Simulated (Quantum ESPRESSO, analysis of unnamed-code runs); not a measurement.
Records of electronic-structure calculations.

**C (Fd-3m):N_C, the line between charges +1/0 (Quantum ESPRESSO)**

The cell holds 64 atoms: 63 C and 1 N. Cell: a = 7.060 Å, b = 7.060 Å, c = 7.060 Å, α = 90.0°, β = 90.0°, γ = 90.0°. It derives from C. Nearest the centre at fractional (0.500, 0.500, 0.500): N57 at 0.00 Å, C61 at 1.57 Å, C23 at 1.57 Å, C16 at 1.57 Å, C38 at 1.58 Å, C60 at 2.49 Å, C58 at 2.49 Å, C59 at 2.49 Å.

```
method                             : Quantum ESPRESSO plane-wave DFT, LDA-PW92, JTH 2.0 LDA potentials; relaxation of all atoms of a defect supercell at fixed charge in a uniform background (and 2 further levels or steps)
program                            : Quantum ESPRESSO 7.5 and analysis of the unnamed code runs 0.2.0
settings of one run                : cutoff 544.228 eV, 137 bands, potential files N: N.LDA_PW-JTH.UPF, C: C.LDA_PW-JTH.UPF, valence N: 5.0, C: 4.0 e, potential kinds N: paw, C: paw
cost                               : 12 runs, 4 min in all on 4 MPI ranks of Arm Neoverse V1, shared host (the runs of this entry)
notes                              : These are differences at fixed charge from uncorrected cell energies; ions beyond the cell can’t answer, so in an ionic host they are too small. No level is placed here, since that needs the host’s edges and a correction. Limits: one start from small random displacements, which can miss a deeper distorted minimum; one cell of 64 atoms at the zone centre, images 7.1 Å apart; that one point can miss the host’s band edges, so a level near an edge may be bound by the sampling alone; LDA-PW92 makes the gap too small and tends to spread out bound carriers.
ΔQ                                 : 0.29 amu½ Å
relaxation energy of charge plus 1 : 0.14 eV
relaxation energy of charge 0      : 0.13 eV
Huang–Rhys factor of charge 0      : 1.1
```

The change of charge moves the atoms by ΔQ = 0.29 amu½ Å, and the cell's lattice takes up 0.14 eV (charge +1) and 0.13 eV (charge 0). From the minimum of charge 0 to that of charge +1 the largest moves are 0.03 to 0.05 Å, by 4 C atoms, 1.6 Å from the defect's centre.

[Logs are printed without paths, hosts, clocks, repeated set-up lines and the standing remarks that a program may print on its own settings, such as how far it seeks lower states.]

[Hosts, paths, dates, database ids (printed as entryN), source tags and the programs' standing remarks are cut or masked in the printed files.]
